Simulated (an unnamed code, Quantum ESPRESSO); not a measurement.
**Complex bands of MgTe, zinc blende type, lattice constant set to 6.412 Å**

Symmetry: F-43m, No. 216, cubic system. Conventional cell: a = 6.412 Å, b = 6.412 Å, c = 6.412 Å, α = 90.00°, β = 90.00°, γ = 90.00°. Nearest to Mg lie 4 Te at 2.78 Å. Nearest to Te lie 4 Mg at 2.78 Å. Farther neighbours and most contacts between anions are not listed.

| Item | Value |
| --- | --- |
| method | plane-wave DFT, LDA, GBRV ultrasoft pseudopotentials (and 2 further levels or steps) |
| program | Quantum ESPRESSO 7.5 and the unnamed code |
| settings of one run | cutoff 40 Ry, fixed occupations, nbnd 20, SCF threshold 1.00e-9 Ry, gbrv-lda-1.5 potentials, 6×6×4 k-mesh, mpi ranks 2, pools 2, omp threads 1 |
| notes | The structure was built from a prototype and need not be the compound’s stable phase. A semilocal gap is too small, often by a third to a half and by more in narrow-gap crystals, so real barriers decay faster. Spin-orbit coupling is left out; depending on the atoms that carry the levels of interest, it can split and shift them by tens to hundreds of meV. |
| gap on the SCF mesh | 2.29 eV |
| smallest κ at mid-gap among the four k points, at the zone centre | 0.159 Å⁻¹ |
| peak of the smallest κ in the stop band at the zone centre | 0.159 Å⁻¹ |
| peak of the smallest κ in the stop band at (1/2, 0) | 0.258 Å⁻¹ |
| peak of the smallest κ in the stop band at (1/2, 1/2) | 0.328 Å⁻¹ |
| peak of the smallest κ in the stop band at (1/4, 0) | 0.278 Å⁻¹ |
| energy of the peak at the zone centre, over the highest filled level | 1.02 eV |
| peak at the zone centre by the unnamed code | 0.159 Å⁻¹ |

With a gap of 2.29 eV on the mesh, the smallest κ at mid-gap among the four k points, at the zone centre is 0.159 Å⁻¹ (LDA, GBRV ultrasoft). For a barrier with the Fermi level at mid-gap the slowest state found, at the zone centre, loses a factor of ten in probability every 7.2 Å or so.

Measured cost of this study's runs, whether or not they are used above (LDA, MgTe, 4 atoms), on shared hosts:

| program | run | k-mesh | cutoff | hardware | runs | wall time |
| --- | --- | --- | --- | --- | --- | --- |
| unnamed code | SCF and transmission | 6×6×4 | 420 eV | 2 threads of Intel Xeon Platinum 8488C (Sapphire Rapids) | 1 | 33 s |

Each time is that of one step. Some steps read the files of earlier runs, which need not all be listed here.

[Hosts, paths, dates, database ids (printed as entryN), source tags and the programs' standing remarks are cut or masked in the printed files.]

[Maps of the electrostatic potential energy from the unnamed code leave out the sawtooth potential of an applied field or a dipole correction, so their vacuum need not be flat; planar profiles and work functions include it.]
